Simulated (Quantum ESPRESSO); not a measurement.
## MnIr: turning two sublattices against each other

Wanted: bilinear and biquadratic couplings of MnIr from constrained non-collinear runs.

Main program and level: Quantum ESPRESSO 7.5; LDA; plane waves with GBRV 1.5 LDA potentials, no spin-orbit coupling.

### 1. Set-up

The structure is tetragonal, space group P4/mmm (No. 123). The conventional cell has a = 2.726 Å, b = 2.726 Å, c = 3.643 Å, α = 90.00°, β = 90.00°, γ = 90.00°. Nearest to Mn lie 8 Ir at 2.65 Å and 4 Mn at 2.73 Å. Nearest to Ir lie 8 Mn at 2.65 Å and 4 Ir at 2.73 Å. Farther neighbours are not listed.

As a file:

```cif
data_structure
_symmetry_space_group_name_H-M 'P 1'
_symmetry_Int_Tables_number 1
_cell_length_a 5.4518
_cell_length_b 3.8550
_cell_length_c 3.6430
_cell_angle_alpha 90.000
_cell_angle_beta 90.000
_cell_angle_gamma 45.000
_cell_volume 54.14
loop_
_atom_site_label
_atom_site_type_symbol
_atom_site_fract_x
_atom_site_fract_y
_atom_site_fract_z
_atom_site_occupancy
Mn1 Mn 0.00000 0.50000 0.50000 1
Mn2 Mn 0.50000 0.50000 0.50000 1
Ir3 Ir 0.00000 0.00000 0.00000 1
Ir4 Ir 0.50000 0.00000 0.00000 1
```

The cell comes from the Crystallography Open Database.

### 2. The collinear order that defines the sublattices

Typed as antiferro q=(1/2,1/2,0) +-. The wavevector q is in fractions of the reciprocal vectors of the crystal's primitive cell, as the cells of these inputs are built from it; moments change sign between cells as cos(2π q·R).

Contents of pw.in:

```
&CONTROL
  calculation = 'scf'
  prefix = 'pwscf'
  outdir = './tmp'
  pseudo_dir = './pseudo'
  disk_io = 'nowf'
/
&SYSTEM
  ibrav = 0
  nat = 4
  ntyp = 3
  ecutwfc = 34
  ecutrho = 238
  nbnd = 39
  occupations = 'smearing'
  smearing = 'fd'
  degauss = 0.00999582
  nspin = 2
  starting_magnetization(1) = 0.2333
  starting_magnetization(2) = -0.2333
  starting_magnetization(3) = 0
/
&ELECTRONS
  conv_thr = 4d-08
  electron_maxstep = 150
  mixing_beta = 0.3
/
ATOMIC_SPECIES
Mn1    54.9380 mn_lda_v1.5.uspp.F.UPF
Mn2    54.9380 mn_lda_v1.5.uspp.F.UPF
Ir    192.2170 ir_lda_v1.2.uspp.F.UPF
CELL_PARAMETERS bohr
  10.3023961929    0.0000000000    0.0000000000
   5.1511980965    5.1511980965    0.0000000000
   0.0000000000    0.0000000000    6.8842722720
ATOMIC_POSITIONS crystal
Mn1     0.0000000000    0.5000000000    0.5000000000
Mn2     0.5000000000    0.5000000000    0.5000000000
Ir      0.0000000000    0.0000000000    0.0000000000
Ir      0.5000000000    0.0000000000    0.0000000000
K_POINTS automatic
3 6 6 0 0 0
```

Command:

```bash
> OMP_NUM_THREADS=1 mpirun -n 4 pw.x -nk 4 -in pw.in > pw.out
```

What it wrote:

```text
Program PWSCF v.7.5 starts

     Message from routine setup:
     using ibrav=0 with symmetry is DISCOURAGED, use correct ibrav instead

     K-points division:     npool     =       4
     Subspace diagonalization in iterative solution of the eigenvalue problem:

     G-vector sticks info
     --------------------
     sticks:   dense  smooth     PW     G-vecs:    dense   smooth      PW
     Sum         997     577    193                22661     9785    1895

     Using Slab Decomposition

     bravais-lattice index     =            0
     lattice parameter (alat)  =      10.3024  a.u.
     unit-cell volume          =     365.3462 (a.u.)^3
     number of atoms/cell      =            4
     number of atomic types    =            3
     number of electrons       =        60.00
     number of Kohn-Sham states=           39
     kinetic-energy cutoff     =      34.0000  Ry
     charge density cutoff     =     238.0000  Ry
     scf convergence threshold =      4.0E-08
     mixing beta               =       0.3000
     number of iterations used =            8  plain     mixing
     Exchange-correlation= SLA  PZ   NOGX NOGC
                           (   1   1   0   0   0   0   0)

     celldm(1)=  10.302396  celldm(2)=   0.000000  celldm(3)=   0.000000
     celldm(4)=   0.000000  celldm(5)=   0.000000  celldm(6)=   0.000000

     crystal axes: (cart. coord. in units of alat)
               a(1) = (   1.000000   0.000000   0.000000 )
               a(2) = (   0.500000   0.500000   0.000000 )
               a(3) = (   0.000000   0.000000   0.668220 )

     reciprocal axes: (cart. coord. in units 2 pi/alat)
               b(1) = (  1.000000 -1.000000  0.000000 )
               b(2) = (  0.000000  2.000000  0.000000 )
               b(3) = (  0.000000  0.000000  1.496512 )

     PseudoPot. # 1 for Mn read from file:
     mn_lda_v1.5.uspp.F.UPF
     Pseudo is Ultrasoft + core correction, Zval = 15.0
     Generated by new atomic code, or converted to UPF format
     Using radial grid of  859 points,  6 beta functions with:
                l(1) =   0
                l(2) =   0
                l(3) =   1
                l(4) =   1
                l(5) =   2
                l(6) =   2
     Q(r) pseudized with  8 coefficients,  rinner =    0.950   0.950   0.950
                                                       0.950   0.950

     PseudoPot. # 2 for Mn read from file:
     mn_lda_v1.5.uspp.F.UPF
     Pseudo is Ultrasoft + core correction, Zval = 15.0
     Generated by new atomic code, or converted to UPF format
     Using radial grid of  859 points,  6 beta functions with:
                l(1) =   0
                l(2) =   0
                l(3) =   1
                l(4) =   1
                l(5) =   2
                l(6) =   2
     Q(r) pseudized with  8 coefficients,  rinner =    0.950   0.950   0.950
                                                       0.950   0.950

     PseudoPot. # 3 for Ir read from file:
     ir_lda_v1.2.uspp.F.UPF
     Pseudo is Ultrasoft + core correction, Zval = 15.0
     Generated by new atomic code, or converted to UPF format
     Using radial grid of  983 points,  7 beta functions with:
                l(1) =   0
                l(2) =   0
                l(3) =   1
                l(4) =   1
                l(5) =   1
                l(6) =   2
                l(7) =   2
     Q(r) pseudized with  8 coefficients,  rinner =    1.400   1.400   1.400
                                                       1.400   1.400

     atomic species   valence    mass     pseudopotential
     Mn1              15.00    54.93800     Mn( 1.00)
     Mn2              15.00    54.93800     Mn( 1.00)
     Ir               15.00   192.21700     Ir( 1.00)

     Starting magnetic structure
     atomic species   magnetization
     Mn1             0.233
     Mn2            -0.233
     Ir              0.000

     16 Sym. Ops., with inversion, found ( 8 have fractional translation)

   Cartesian axes

     site n.     atom                  positions (alat units)
         1        Mn1    tau(   1) = (   0.2500000   0.2500000   0.3341102  )
         2        Mn2    tau(   2) = (   0.7500000   0.2500000   0.3341102  )
         3        Ir     tau(   3) = (   0.0000000   0.0000000   0.0000000  )
         4        Ir     tau(   4) = (   0.5000000   0.0000000   0.0000000  )

     number of k points=    24  Fermi-Dirac smearing, width (Ry)=  0.0100
                       cart. coord. in units 2pi/alat
        k(    1) = (   0.0000000   0.0000000   0.0000000), wk =   0.0092593
        k(    2) = (   0.0000000   0.0000000   0.2494187), wk =   0.0185185
        k(    3) = (   0.0000000   0.0000000   0.4988373), wk =   0.0185185
        k(    4) = (   0.0000000   0.0000000  -0.7482560), wk =   0.0092593
        k(    5) = (   0.0000000   0.3333333   0.0000000), wk =   0.0370370
        [... 19 further k-points ...]

     Dense  grid:    22661 G-vectors     FFT dimensions: (  54,  36,  36)

     Smooth grid:     9785 G-vectors     FFT dimensions: (  40,  27,  25)

     Check: negative core charge=   -0.000022
     Generating pointlists ...
     new r_m :   0.2007 (alat units)  2.0673 (a.u.) for type    1
     new r_m :   0.2007 (alat units)  2.0673 (a.u.) for type    2
     new r_m :   0.2007 (alat units)  2.0673 (a.u.) for type    3

     Initial potential from superposition of free atoms

     starting charge      57.9998, renormalised to      60.0000

     negative rho (up, down):  3.668E-01 3.668E-01
     Starting wfcs are   50 randomized atomic wfcs

     Self-consistent Calculation

     iteration #  1     ecut=    34.00 Ry     beta= 0.30
     Davidson diagonalization with overlap
     ethr =  1.00E-02,  avg # of iterations =  2.0

     negative rho (up, down):  3.326E-01 3.326E-01

     total energy              =    -785.91580902 Ry
     estimated scf accuracy    <       3.76149443 Ry

     total magnetization       =     0.00 Bohr mag/cell
     absolute magnetization    =     5.07 Bohr mag/cell

     iteration #  2     ecut=    34.00 Ry     beta= 0.30
     Davidson diagonalization with overlap
     ethr =  6.27E-03,  avg # of iterations =  2.0

     negative rho (up, down):  3.153E-01 3.153E-01

     total energy              =    -786.09731985 Ry
     estimated scf accuracy    <       0.37583897 Ry

     total magnetization       =     0.00 Bohr mag/cell
     absolute magnetization    =     5.83 Bohr mag/cell

     iteration #  3     ecut=    34.00 Ry     beta= 0.30
     Davidson diagonalization with overlap
     ethr =  6.26E-04,  avg # of iterations =  2.6

     negative rho (up, down):  3.133E-01 3.133E-01

     total energy              =    -786.17114946 Ry
     estimated scf accuracy    <       0.46232405 Ry

     total magnetization       =     0.00 Bohr mag/cell
     absolute magnetization    =     5.78 Bohr mag/cell

     [... further iterations left out ...]

     iteration # 11     ecut=    34.00 Ry     beta= 0.30
     Davidson diagonalization with overlap
     ethr =  3.39E-08,  avg # of iterations =  2.2

     negative rho (up, down):  3.059E-01 3.059E-01

     total energy              =    -786.20307875 Ry
     estimated scf accuracy    <       0.00001897 Ry

     total magnetization       =    -0.00 Bohr mag/cell
     absolute magnetization    =     5.93 Bohr mag/cell

     iteration # 12     ecut=    34.00 Ry     beta= 0.30
     Davidson diagonalization with overlap
     ethr =  3.16E-08,  avg # of iterations =  2.0

     negative rho (up, down):  3.059E-01 3.059E-01

     total energy              =    -786.20308115 Ry
     estimated scf accuracy    <       0.00000050 Ry

     total magnetization       =     0.00 Bohr mag/cell
     absolute magnetization    =     5.92 Bohr mag/cell

     iteration # 13     ecut=    34.00 Ry     beta= 0.30
     Davidson diagonalization with overlap
     ethr =  8.34E-10,  avg # of iterations =  4.6

     negative rho (up, down):  3.059E-01 3.059E-01

     total energy              =    -786.20308122 Ry
     estimated scf accuracy    <       0.00000034 Ry

     total magnetization       =     0.00 Bohr mag/cell
     absolute magnetization    =     5.92 Bohr mag/cell

     iteration # 14     ecut=    34.00 Ry     beta= 0.30
     Davidson diagonalization with overlap
     ethr =  5.71E-10,  avg # of iterations =  2.0

     negative rho (up, down):  3.059E-01 3.059E-01

     Magnetic moment per site  (integrated on atomic sphere of radius R)
     atom   1 (R=0.201)  charge= 13.6482  magn=  2.6887
     atom   2 (R=0.201)  charge= 13.6482  magn= -2.6886
     atom   3 (R=0.201)  charge= 12.5960  magn= -0.0000
     atom   4 (R=0.201)  charge= 12.5960  magn= -0.0000

     End of self-consistent calculation

     [... lines left out ...]
     the Fermi energy is    20.3230 ev

!    total energy              =    -786.20308130 Ry
     estimated scf accuracy    <          2.6E-09 Ry
     smearing contrib. (-TS)   =      -0.01106782 Ry
     internal energy E=F+TS    =    -786.19201349 Ry

     The total energy is F=E-TS. E is the sum of the following terms:
     one-electron contribution =    -198.51774583 Ry
     hartree contribution      =     142.46371798 Ry
     xc contribution           =    -152.94728719 Ry
     ewald contribution        =    -577.19069844 Ry

     total magnetization       =     0.00 Bohr mag/cell
     absolute magnetization    =     5.92 Bohr mag/cell

     convergence has been achieved in  14 iterations

=------------------------------------------------------------------------------=
   JOB DONE.
=------------------------------------------------------------------------------=
```

It took 19 s on 4 MPI ranks of Arm Neoverse V1, shared host; peak memory 0.38 GiB.

Spin moment in the atom's sphere by atom:

| atom | spin moment in the atom's sphere (μB) |
| --- | --- |
| Mn1 | 2.69 |
| Mn2 | -2.69 |
| Ir3 | 0.00 |
| Ir4 | 0.00 |

Read from the output:

```yaml
smearing_term_ts: 0.1506 eV
magnetization: 0 μB
absolute_magnetization: 5.922 μB
final_state: antiferromagnetic
```

### 3. The parallel state in the same cell

This run has no penalty. It is needed because the penalty of the later runs acts on every atom: an induced moment is typed with its parallel value times cos(θ/2) along z and its opposed value times sin(θ/2) along x, rounded to 0.01 μB.

Contents of pw.in:

```
&CONTROL
  calculation = 'scf'
  prefix = 'pwscf'
  outdir = './tmp'
  pseudo_dir = './pseudo'
  disk_io = 'nowf'
/
&SYSTEM
  ibrav = 0
  nat = 4
  ntyp = 2
  ecutwfc = 34
  ecutrho = 238
  nbnd = 43
  occupations = 'smearing'
  smearing = 'fd'
  degauss = 0.00999582
  nspin = 2
  starting_magnetization(1) = 0.2333
  starting_magnetization(2) = 0
/
&ELECTRONS
  conv_thr = 4d-08
  electron_maxstep = 150
  mixing_beta = 0.3
/
ATOMIC_SPECIES
Mn     54.9380 mn_lda_v1.5.uspp.F.UPF
Ir    192.2170 ir_lda_v1.2.uspp.F.UPF
CELL_PARAMETERS bohr
  10.3023961929    0.0000000000    0.0000000000
   5.1511980965    5.1511980965    0.0000000000
   0.0000000000    0.0000000000    6.8842722720
ATOMIC_POSITIONS crystal
Mn      0.0000000000    0.5000000000    0.5000000000
Mn      0.5000000000    0.5000000000    0.5000000000
Ir      0.0000000000    0.0000000000    0.0000000000
Ir      0.5000000000    0.0000000000    0.0000000000
K_POINTS automatic
3 6 6 0 0 0
```

What it wrote:

```text
     [... lines left out ...]
Program PWSCF v.7.5 starts
     [... lines left out ...]
     number of atoms/cell      =            4
     [... lines left out ...]
     number of electrons       =        60.00
     number of Kohn-Sham states=           43
     kinetic-energy cutoff     =      34.0000  Ry
     charge density cutoff     =     238.0000  Ry
     scf convergence threshold =      4.0E-08
     [... lines left out ...]
     16 Sym. Ops., with inversion, found
     [... lines left out ...]
     number of k points=    24  Fermi-Dirac smearing, width (Ry)=  0.0100
     [... lines left out ...]
     iteration # 19     ecut=    34.00 Ry     beta= 0.30
     [... lines left out ...]
     Magnetic moment per site  (integrated on atomic sphere of radius R)
     atom   1 (R=0.201)  charge= 13.6712  magn=  1.3528
     atom   2 (R=0.201)  charge= 13.6712  magn=  1.3528
     atom   3 (R=0.201)  charge= 12.5688  magn= -0.0700
     atom   4 (R=0.201)  charge= 12.5689  magn= -0.0700
     [... lines left out ...]
     the Fermi energy is    20.2306 ev
!    total energy              =    -786.15610356 Ry
     estimated scf accuracy    <       0.00000002 Ry
     smearing contrib. (-TS)   =      -0.02680200 Ry
     [... lines left out ...]
     total magnetization       =     2.60 Bohr mag/cell
     absolute magnetization    =     3.01 Bohr mag/cell
     convergence has been achieved in  19 iterations
```

Elapsed: 27 s, on 4 MPI ranks; peak memory 0.37 GiB; 1.8 min of CPU time.

Spin moment in the atom's sphere by atom:

| atom | spin moment in the atom's sphere (μB) |
| --- | --- |
| Mn1 | 1.35 |
| Mn2 | 1.35 |
| Ir3 | -0.07 |
| Ir4 | -0.07 |

Read from the output:

| Quantity | Value |
| --- | --- |
| smearing term TS | 0.3647 eV |
| magnetization | 2.605 μB |
| absolute magnetization | 3.013 μB |
| final state | ferromagnetic |

[end of part 1 of 3]

[Logs and program files are shortened in this print: banners, set-up blocks, solver, clock and traceback lines can be left out without a mark of their own.]

[Logs are printed without paths, hosts, clocks, repeated set-up lines and the standing remarks that a program may print on its own settings, such as how far it seeks lower states.]

[Hosts, paths, dates, database ids (printed as entryN), source tags and the programs' standing remarks are cut or masked in the printed files.]

[Where a cell is said to come from a database of computed structures, the database is the Materials Project.]
